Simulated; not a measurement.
# Surface bands of Be(0001), 15 layers

Aim: the slab bands of Be(0001), 15 layers, with their weight on the outer layers.

Main program and level: unnamed code; plane-wave DFT, PBE, built-in PAW.

## (1) The starting structure

The cell holds 15 atoms: 15 Be. Its edges and angles: a = 2.290 Å, b = 2.290 Å, c = 43.119 Å, α = 90.0°, β = 90.0°, γ = 60.0°. Vacuum lies along c.

## (2) Relaxation

The structure is relaxed first, because levels and dipoles at a surface follow the positions of the outer atoms.

The input, input.yaml:

```yaml
crystal:
  lattice:
    - [2.29, 0.0, 0.0]
    - [1.145, 1.9831981747, 0.0]
    - [0.0, 0.0, 43.11901]
  atoms:
    - { symbol: Be, position: [0.0, 0.0, 0.2087246437] }
    - { symbol: Be, position: [0.6666666667, 0.6666666667, 0.2503354089] }
    - { symbol: Be, position: [0.0, 0.0, 0.2919461741] }
    - { symbol: Be, position: [0.6666666667, 0.6666666667, 0.3335569393] }
    - { symbol: Be, position: [0.0, 0.0, 0.3751677045] }
    - { symbol: Be, position: [0.6666666667, 0.6666666667, 0.4167784696] }
    - { symbol: Be, position: [0.0, 0.0, 0.4583892348] }
    - { symbol: Be, position: [0.6666666667, 0.6666666667, 0.5] }
    - { symbol: Be, position: [0.0, 0.0, 0.5416107652] }
    - { symbol: Be, position: [0.6666666667, 0.6666666667, 0.5832215304] }
    - { symbol: Be, position: [0.0, 0.0, 0.6248322955] }
    - { symbol: Be, position: [0.6666666667, 0.6666666667, 0.6664430607] }
    - { symbol: Be, position: [0.0, 0.0, 0.7080538259] }
    - { symbol: Be, position: [0.6666666667, 0.6666666667, 0.7496645911] }
    - { symbol: Be, position: [0.0, 0.0, 0.7912753563] }
kpoints:
  mp_grid: { grid: [18, 18, 1] }
hamiltonian:
  xc: pbe
scf:
  occupations: { method: fermi_dirac, width: 0.1 }
  convergence: { dr2_threshold: 1.0e-08 }
efield:
  axis: 3
  dipole_correction: true
  ramp_position: 0.97
  ramp_width: 0.06
relax:
  f_tol: 0.01
  max_steps: 60
  constraints: [{ sites: [3, 4, 5, 6, 7, 8, 9, 10, 11] }]
output:
  write_potential: true
  write_density: true
  volumetric_format: npy
```

Launch:

```sh
$ dft run input.yaml --threads 2 --pin off --max-ram 3072MiB --backend cpu --events-out ev --progress --plain --runs-dir out
```

Numbers of over 12 decimals in the logs are rounded to 6 here.

The program printed:

```text
Engine: dft, x86_64-unknown-linux-gnu
Pseudopotentials: kind: paw
Pseudopotential: Be, paw, valence charge 2, recommended cutoff 420 eV (normal), Be.paw
Functional definition: PBE
  parameter kappa = 0.804
  parameter beta = 0.066725
  exchange = pbe_x(kappa = kappa, mu = beta*pi^2/3)
  correlation = pbe_c(beta = beta)
Crystal: 15 atoms, lattice volume = 195.826 Å³
Basis set: ecut = 420 eV, 3805 PW (Γ), exchange–correlation on 32×32×600 points (8 copies of the dense FFT grid, shifted against one another)
Bands: 30, of which v1, the nominal top of the filled ones, is band 15 counted from 1 (14 counted from 0)
Symmetry: 6 space group operations
k-points: 37 of 324 (time reversal used)
Non-local potential: Be, projectors of the file, l = 0: 2, l = 1: 2, l = 2: 1
PAW form: soft (Blöchl's): semilocal exchange-correlation on the pseudo side does not see the compensation charge
PAW one-centre angular grid: Be, 110 points (default); XC on 64 Gauss nodes
Initial density: superposition of atomic densities (neutral atoms: chi_scale 0, normalization atom), corrected by the library's trained network
Initial wavefunctions: pseudopotential atomic-orbital guess
Functional: x = pbe(κ = 0.804, μ = 0.219515), c = pbe(β = 0.066725)
SCF iter   1: F=—  HF=-1390.427103 eV  |F-HF|=—  |Δ(HF+E_count)|=         —  Δρ=1.76e-3  dr2=1.66e-2  ethr=1.77e-3  p=0.000 e·Å  D=7.98e-14 V/Å  ΔV_dip=-0.00 eV  dr2_dipole=2.86e-7  V_vac-E_F(+/−)=5.45/5.45 eV  ⟨swp⟩=11.7  Hψ=10015  notcnv=0  defer=94
efield: sawtooth ramp at fractional position 0.9700 (set: `efield.ramp_position`, or a place that a band, a saddle search or an elastic batch's reference lends), width 0.0600; the density the first Hamiltonian is built on has a dipole p = 0.000 e·Å; the dipole correction subtracts the counter field D = 7.98e-14 V/Å, which shifts the + side's vacuum level by -0.00 eV against the − side's; the planar-averaged density in the ramp window peaks in size at 6.9e-6 e/Å³
preconditioner: auto → LDOS  [metal: Δε(μ)=0.050 eV  Ē_g=9.164 eV  σ=0.100 eV  W_gap=0.12  n_scr=26 (ndim 8)  ℏωp=14.5 eV  f_vac=0.323  D(μ)=1.97/eV (n_scr^D=18)  β→1.0]
SCF iter   2: F=—  HF=-1390.426672 eV  |F-HF|=—  |Δ(HF+E_count)|=   4.31e-4  Δρ=7.90e-4  dr2=6.29e-3  ethr=5.52e-5  p=-0.000 e·Å  D=-1.88e-6 V/Å  ΔV_dip=0.00 eV  dr2_dipole=3.10e-7  V_vac-E_F(+/−)=5.30/5.30 eV  ⟨swp⟩=2.6  Hψ=2103  notcnv=0  defer=85
SCF iter   3: F=—  HF=-1390.425353 eV  |F-HF|=—  |Δ(HF+E_count)|=   1.32e-3  Δρ=1.91e-4  dr2=3.11e-4  ethr=2.10e-5  p=-0.000 e·Å  D=-1.42e-6 V/Å  ΔV_dip=0.00 eV  dr2_dipole=2.72e-8  V_vac-E_F(+/−)=5.29/5.29 eV  ⟨swp⟩=2.4  Hψ=1447  notcnv=0  defer=85
SCF iter   4: F=—  HF=-1390.425316 eV  |F-HF|=—  |Δ(HF+E_count)|=   3.70e-5  Δρ=3.66e-5  dr2=1.37e-5  ethr=1.04e-6  p=-0.000 e·Å  D=-3.06e-7 V/Å  ΔV_dip=0.00 eV  dr2_dipole=2.64e-9  V_vac-E_F(+/−)=5.29/5.29 eV  ⟨swp⟩=2.5  Hψ=1566  notcnv=0  defer=85
SCF iter   5: F=—  HF=-1390.425407 eV  |F-HF|=—  |Δ(HF+E_count)|=   9.15e-5  Δρ=1.18e-5  dr2=9.00e-7  ethr=4.56e-8  p=-0.000 e·Å  D=-2.28e-8 V/Å  ΔV_dip=0.00 eV  dr2_dipole=8.73e-11  V_vac-E_F(+/−)=5.28/5.28 eV  ⟨swp⟩=2.3  Hψ=1446  notcnv=0  defer=85
SCF iter   6: F=—  HF=-1390.425386 eV  |F-HF|=—  |Δ(HF+E_count)|=   2.14e-5  Δρ=2.94e-6  dr2=4.10e-8  ethr=3.00e-9  p=-0.000 e·Å  D=-5.51e-8 V/Å  ΔV_dip=0.00 eV  dr2_dipole=2.56e-15  V_vac-E_F(+/−)=5.28/5.28 eV  ⟨swp⟩=2.4  Hψ=1469  notcnv=0  defer=84
SCF iter   7: F=-1390.425386 eV  HF=-1390.425386 eV  |F-HF|=3.22e-9  |Δ(HF+E_count)|=   3.74e-8  Δρ=9.56e-7  dr2=5.07e-9  ethr=3.33e-11  p=-0.000 e·Å  D=-3.42e-8 V/Å  ΔV_dip=0.00 eV  dr2_dipole=6.53e-13  V_vac-E_F(+/−)=5.28/5.28 eV  ⟨swp⟩=9.9  Hψ=6185  notcnv=0
SCF 1 converged in 7 iterations: F = -1390.425386 eV  dr2 = 5.07e-9
  greatest PAW one-centre occupation: 0.364 electrons in one spin orbital (limit 2), on the Be atom at site 1 (counted from 0), in its partial waves of l = 0
relax step   1: F+E_penalty+E_count = -1390.42538584 eV  Δ(F+E_penalty+E_count) = +0.000e0 eV  max|allowed force component| = 9.049e-2 eV/Å  Δτ_max = 0.0000 Å  (7 SCF iters, accepted)
Initial density: handed on by an earlier stage of this run
Initial wavefunctions: those handed on with the density
iter 1 solved again at ethr=1.24e-5 eV; its pass at ethr=3.10e-3 eV (dr2=3.71e-3 eV) is discarded
SCF iter   1: F=—  HF=-1390.427439 eV  |F-HF|=—  |Δ(HF+E_count)|=         —  Δρ=5.14e-4  dr2=3.48e-3  ethr=1.24e-5  p=-0.000 e·Å  D=-3.42e-8 V/Å  ΔV_dip=0.00 eV  dr2_dipole=1.98e-10  V_vac-E_F(+/−)=5.28/5.28 eV  ⟨swp⟩=2.2  Hψ=3560  notcnv=0  defer=128
efield: sawtooth ramp at fractional position 0.9700 (set: `efield.ramp_position`, or a place that a band, a saddle search or an elastic batch's reference lends), width 0.0600; the density the first Hamiltonian is built on has a dipole p = -0.000 e·Å; the dipole correction subtracts the counter field D = -3.42e-8 V/Å, which shifts the + side's vacuum level by +0.00 eV against the − side's; the planar-averaged density in the ramp window peaks in size at 7.8e-8 e/Å³
preconditioner: auto → LDOS  [metal: Δε(μ)=0.053 eV  Ē_g=9.172 eV  σ=0.100 eV  W_gap=0.13  n_scr=26 (ndim 8)  ℏωp=14.5 eV  f_vac=0.323  D(μ)=2.05/eV (n_scr^D=18)  β→1.0]
SCF iter   2: F=—  HF=-1390.427091 eV  |F-HF|=—  |Δ(HF+E_count)|=   3.48e-4  Δρ=3.20e-4  dr2=1.36e-3  ethr=1.16e-5  p=-0.000 e·Å  D=-4.09e-7 V/Å  ΔV_dip=0.00 eV  dr2_dipole=1.56e-10  V_vac-E_F(+/−)=5.29/5.29 eV  ⟨swp⟩=2.2  Hψ=1353  notcnv=0  defer=128
SCF iter   3: F=—  HF=-1390.426911 eV  |F-HF|=—  |Δ(HF+E_count)|=   1.80e-4  Δρ=4.23e-5  dr2=1.48e-5  ethr=4.52e-6  p=-0.000 e·Å  D=-9.39e-8 V/Å  ΔV_dip=0.00 eV  dr2_dipole=5.45e-12  V_vac-E_F(+/−)=5.28/5.28 eV  ⟨swp⟩=2.2  Hψ=1204  notcnv=0  defer=128
SCF iter   4: F=—  HF=-1390.427003 eV  |F-HF|=—  |Δ(HF+E_count)|=   9.18e-5  Δρ=1.47e-5  dr2=2.06e-6  ethr=4.92e-8  p=-0.000 e·Å  D=-1.67e-7 V/Å  ΔV_dip=0.00 eV  dr2_dipole=3.71e-11  V_vac-E_F(+/−)=5.28/5.28 eV  ⟨swp⟩=2.6  Hψ=1572  notcnv=0  defer=128
SCF iter   5: F=—  HF=-1390.426980 eV  |F-HF|=—  |Δ(HF+E_count)|=   2.23e-5  Δρ=3.35e-6  dr2=1.70e-7  ethr=6.87e-9  p=0.000 e·Å  D=2.46e-8 V/Å  ΔV_dip=-0.00 eV  dr2_dipole=8.82e-12  V_vac-E_F(+/−)=5.28/5.28 eV  ⟨swp⟩=2.2  Hψ=1351  notcnv=0  defer=128
SCF iter   6: F=-1390.426980 eV  HF=-1390.426980 eV  |F-HF|=6.43e-10  |Δ(HF+E_count)|=   3.51e-8  Δρ=8.34e-7  dr2=7.17e-9  ethr=3.33e-11  p=-0.000 e·Å  D=-2.24e-8 V/Å  ΔV_dip=0.00 eV  dr2_dipole=4.05e-12  V_vac-E_F(+/−)=5.28/5.28 eV  ⟨swp⟩=8.9  Hψ=6918  notcnv=0
SCF 2 converged in 6 iterations: F = -1390.426980 eV  dr2 = 7.17e-9
  greatest PAW one-centre occupation: 0.363 electrons in one spin orbital (limit 2), on the Be atom at site 1 (counted from 0), in its partial waves of l = 0
relax step   2: F+E_penalty+E_count = -1390.42698048 eV  Δ(F+E_penalty+E_count) = -1.595e-3 eV  max|allowed force component| = 4.232e-2 eV/Å  Δτ_max = 0.0090 Å  (6 SCF iters, accepted)
SCF iter   1: F=—  HF=-1390.427937 eV  |F-HF|=—  |Δ(HF+E_count)|=         —  Δρ=4.94e-4  dr2=3.06e-3  ethr=1.08e-4  p=-0.000 e·Å  D=-2.24e-8 V/Å  ΔV_dip=0.00 eV  dr2_dipole=4.56e-11  V_vac-E_F(+/−)=5.28/5.28 eV  ⟨swp⟩=2.5  Hψ=2478  notcnv=0  defer=136
efield: sawtooth ramp at fractional position 0.9700 (set: `efield.ramp_position`, or a place that a band, a saddle search or an elastic batch's reference lends), width 0.0600; the density the first Hamiltonian is built on has a dipole p = -0.000 e·Å; the dipole correction subtracts the counter field D = -2.24e-8 V/Å, which shifts the + side's vacuum level by +0.00 eV against the − side's; the planar-averaged density in the ramp window peaks in size at 7.7e-8 e/Å³
preconditioner: auto → LDOS  [metal: Δε(μ)=0.052 eV  Ē_g=9.168 eV  σ=0.100 eV  W_gap=0.13  n_scr=26 (ndim 8)  ℏωp=14.5 eV  f_vac=0.323  D(μ)=2.08/eV (n_scr^D=18)  β→1.0]
SCF iter   2: F=—  HF=-1390.427569 eV  |F-HF|=—  |Δ(HF+E_count)|=   3.69e-4  Δρ=3.20e-4  dr2=1.36e-3  ethr=1.02e-5  p=0.000 e·Å  D=6.98e-8 V/Å  ΔV_dip=-0.00 eV  dr2_dipole=1.13e-11  V_vac-E_F(+/−)=5.29/5.29 eV  ⟨swp⟩=2.5  Hψ=1905  notcnv=0  defer=136
SCF iter   3: F=—  HF=-1390.427387 eV  |F-HF|=—  |Δ(HF+E_count)|=   1.81e-4  Δρ=4.11e-5  dr2=2.60e-5  ethr=4.54e-6  p=-0.000 e·Å  D=-1.10e-7 V/Å  ΔV_dip=0.00 eV  dr2_dipole=3.97e-12  V_vac-E_F(+/−)=5.28/5.28 eV  ⟨swp⟩=2.1  Hψ=1158  notcnv=0  defer=136
SCF iter   4: F=—  HF=-1390.427477 eV  |F-HF|=—  |Δ(HF+E_count)|=   8.99e-5  Δρ=1.28e-5  dr2=1.84e-6  ethr=8.67e-8  p=-0.000 e·Å  D=-1.04e-7 V/Å  ΔV_dip=0.00 eV  dr2_dipole=2.86e-11  V_vac-E_F(+/−)=5.28/5.28 eV  ⟨swp⟩=2.1  Hψ=1446  notcnv=0  defer=136
SCF iter   5: F=—  HF=-1390.427456 eV  |F-HF|=—  |Δ(HF+E_count)|=   2.12e-5  Δρ=3.12e-6  dr2=1.52e-7  ethr=6.14e-9  p=0.000 e·Å  D=2.29e-9 V/Å  ΔV_dip=-0.00 eV  dr2_dipole=1.22e-13  V_vac-E_F(+/−)=5.28/5.28 eV  ⟨swp⟩=2.3  Hψ=1395  notcnv=0  defer=136
SCF iter   6: F=-1390.427456 eV  HF=-1390.427456 eV  |F-HF|=1.69e-10  |Δ(HF+E_count)|=   1.30e-8  Δρ=9.09e-7  dr2=5.92e-9  ethr=3.33e-11  p=-0.000 e·Å  D=-7.95e-9 V/Å  ΔV_dip=0.00 eV  dr2_dipole=9.06e-13  V_vac-E_F(+/−)=5.28/5.28 eV  ⟨swp⟩=8.6  Hψ=6975  notcnv=0
SCF 3 converged in 6 iterations: F = -1390.427456 eV  dr2 = 5.92e-9
  greatest PAW one-centre occupation: 0.362 electrons in one spin orbital (limit 2), on the Be atom at site 1 (counted from 0), in its partial waves of l = 0
relax step   3: F+E_penalty+E_count = -1390.42745581 eV  Δ(F+E_penalty+E_count) = -4.753e-4 eV  max|allowed force component| = 1.212e-3 eV/Å  Δτ_max = 0.0092 Å  (6 SCF iters, accepted)
NSCF: frozen V_eff on 37 k-points
the search or the solves at the SCF's close seem to have found levels that the self-consistency loop had missed (the run counts 1). By its estimate they hold under 1e-12 electrons; where the run keeps them, the occupations were computed again with them
WARN: The input density's exchange-correlation potential varies sharply where the density is thin. Do not read a vacuum level from v_tot or v_xc, or from such a field of the output density. On a cell that repeats whose density bears no net charge and no dipole along the vacuum's axis use v_es (v_loc + v_h of the components); under efield.dipole_correction with no amplitude use v_es + v_field, which holds any external [...]
SCF converged after 6 iterations
Free energy (F): -1390.427456 eV
Harris-Foulkes:  -1390.427456 eV  (|F-HF|=1.69e-10)
Internal energy: -1390.361201 eV  (E = F + TS)
E sigma→0 (E₀):  -1390.394329 eV
Entropy (-TS):   -0.066254 eV (-4.417 meV/atom)
Fermi energy:    2.854977 eV
Dipole field:    D = -0.000001 V/Å  (p = -0.000001 e·Å, saw-weighted, corrected)
Work function:   Φ+ = 5.2805 eV   Φ− = 5.2804 eV
Levels:          The Fermi level and band energies are counted from a zero that moves with the ramp; work functions are not
--- Per-component energies (eV) ---
  E_band       = -54.746881
  E_kinetic    = 304.744956
  E_local      = -18132.267515  (includes V_loc(G=0)·N_el)
  E_nonlocal   = 66.321380
  E_hartree    = 9017.117870
  E_xc         = -292.611196
  E_vxc        = -306.710417  (∫ρ·V_xc dr)
  E_paw        = -893.191315  (= ΣΔE_a)
  E_vpaw       = -21.071045  (= ΣTr[D̂ρ^β])
  E_aug_tail   = -0.000011  (compensation charges beyond the density's cutoff)
  E_efield     = 0.000000  (sawtooth field / dipole correction)
  E_vefield    = 0.000000  (∫n·V_field dr)
  E_ewald      = 8539.524630
  E_smearing   = -0.066254  (= −TS)
  E_closure    = 0.000000  (closes the sum)
  Σ components = -1390.427456   (vs F -1390.427456, Δ=0.00e0)
--- Forces (eV/Å), atoms counted from 1 ---
  atom   1  Be    -0.00000000     0.00000000    -0.00121140
  atom   2  Be     0.00000000    -0.00000000     0.00113211
  atom   3  Be    -0.00000000     0.00000000     0.00033342
  atom   4  Be     0.00000000    -0.00000000     0.03008707
  atom   5  Be     0.00000000     0.00000000     0.01148757
  atom   6  Be    -0.00000000    -0.00000000     0.01135818
  atom   7  Be    -0.00000000     0.00000000     0.00366976
  atom   8  Be     0.00000000    -0.00000000    -0.00000001
  atom   9  Be    -0.00000000     0.00000000    -0.00366977
  atom  10  Be    -0.00000000    -0.00000000    -0.01135859
  atom  11  Be    -0.00000000     0.00000000    -0.01148741
  atom  12  Be     0.00000000    -0.00000000    -0.03008835
  atom  13  Be     0.00000000     0.00000000    -0.00032828
  atom  14  Be     0.00000000    -0.00000000    -0.00113663
  atom  15  Be    -0.00000000     0.00000000     0.00121239
  max |Σ_I F_I| component: 6.68e-8 eV/Å
--- Band table (eV; the first three rows and the last of 37) ---
  k-point 0: bands = [... 11 lower, -3.0699, -2.3507, -1.7810, 0.2728, 0.2828, 4.2419, 5.1517, 6.1911, ... 11 higher]
  k-point 1: bands = [... 11 lower, -2.9735, -2.2495, -1.6726, 0.3731, 0.3839, 4.2745, 5.1920, 6.2411, ... 11 higher]
  k-point 2: bands = [... 11 lower, -2.6858, -1.9479, -1.3487, 0.6718, 0.6856, 4.3674, 5.3077, 6.3833, ... 11 higher]
  k-point 36: bands = [... 11 lower, 1.8026, 1.8028, 1.8129, 1.9766, 1.9766, 2.3283, 2.3283, 2.3339, ... 11 higher]
--- Relaxed structure (3 steps of the walk, 3 accepted, 0 SCFs on fresh bases) ---
  F+E_penalty+E_count = -1390.42745581 eV   max|allowed force component| = 1.212e-3 eV/Å
  atoms:
    - { symbol: Be, position: [0, 0, 0.208302] }
    - { symbol: Be, position: [0.666667, 0.666667, 0.250483] }
    - { symbol: Be, position: [0, 0, 0.292030] }
    - { symbol: Be, position: [0.666667, 0.666667, 0.3335569393] }
    - { symbol: Be, position: [0.0, 0.0, 0.3751677045] }
    - { symbol: Be, position: [0.666667, 0.666667, 0.416778] }
    - { symbol: Be, position: [0.0, 0.0, 0.458389] }
    - { symbol: Be, position: [0.666667, 0.666667, 0.500000] }
    - { symbol: Be, position: [0.0, 0.0, 0.5416107652] }
    - { symbol: Be, position: [0.666667, 0.666667, 0.5832215304] }
    - { symbol: Be, position: [0.0, 0.0, 0.6248322955] }
    - { symbol: Be, position: [0.666667, 0.666667, 0.6664430607] }
    - { symbol: Be, position: [0, 0, 0.707970] }
    - { symbol: Be, position: [0.666667, 0.666667, 0.749517] }
    - { symbol: Be, position: [0, 0, 0.791698] }
```

Run time: 29 s. Hardware: 2 threads of Intel Xeon 6975P-C (Granite Rapids), shared host; peak memory 0.56 GiB; 34 s of CPU time.

Step by step:

| step | energy less that of the first step (eV) | largest force component (eV/Å) |
| --- | --- | --- |
| 1 | 0.0000 | 0.0905 |
| 2 | -0.0016 | 0.0423 |
| 3 | -0.0021 | 0.0012 |

The run keeps the 6 symmetry operations that it works with, so distortions that break them were not tested.

The atoms that moved most (Å):

| atom | dx | dy | dz | length |
| --- | --- | --- | --- | --- |
| Be1 | 0.000 | 0.000 | -0.018 | 0.018 |
| Be15 | 0.000 | 0.000 | 0.018 | 0.018 |
| Be2 | 0.000 | 0.000 | 0.006 | 0.006 |
| Be14 | 0.000 | 0.000 | -0.006 | 0.006 |

Final coordinates:

```cif
data_structure
_symmetry_space_group_name_H-M 'P 1'
_symmetry_Int_Tables_number 1
_cell_length_a 2.2900
_cell_length_b 2.2900
_cell_length_c 43.1190
_cell_angle_alpha 90.000
_cell_angle_beta 90.000
_cell_angle_gamma 60.000
_cell_volume 195.83
loop_
_atom_site_label
_atom_site_type_symbol
_atom_site_fract_x
_atom_site_fract_y
_atom_site_fract_z
_atom_site_occupancy
Be1 Be 0.00000 0.00000 0.20830 1
Be2 Be 0.66667 0.66667 0.25048 1
Be3 Be 0.00000 0.00000 0.29203 1
Be4 Be 0.66667 0.66667 0.33356 1
Be5 Be 0.00000 0.00000 0.37517 1
Be6 Be 0.66667 0.66667 0.41678 1
Be7 Be 0.00000 0.00000 0.45839 1
Be8 Be 0.66667 0.66667 0.50000 1
Be9 Be 0.00000 0.00000 0.54161 1
Be10 Be 0.66667 0.66667 0.58322 1
Be11 Be 0.00000 0.00000 0.62483 1
Be12 Be 0.66667 0.66667 0.66644 1
Be13 Be 0.00000 0.00000 0.70797 1
Be14 Be 0.66667 0.66667 0.74952 1
Be15 Be 0.00000 0.00000 0.79170 1
```

Numbers from this step:

* energy at zero smearing: -1390.3943 eV
* work function, upper face: 5.280 eV

The relaxation took 3 steps and lowered the energy by 0.0021 eV; the largest force on the free atoms ends at 0.0012 eV/Å.

The work function of the upper face is 5.28 eV.

(Part 1 of 2 ends here.)

[Logs are printed without paths, hosts, clocks, repeated set-up lines and the standing remarks that a program may print on its own settings, such as how far it seeks lower states.]

[Hosts, paths, dates, database ids (printed as entryN), source tags and the programs' standing remarks are cut or masked in the printed files.]

[Maps of the electrostatic potential energy from the program leave out the sawtooth potential of an applied field or a dipole correction, so their vacuum need not be flat; planar profiles and work functions include it.]
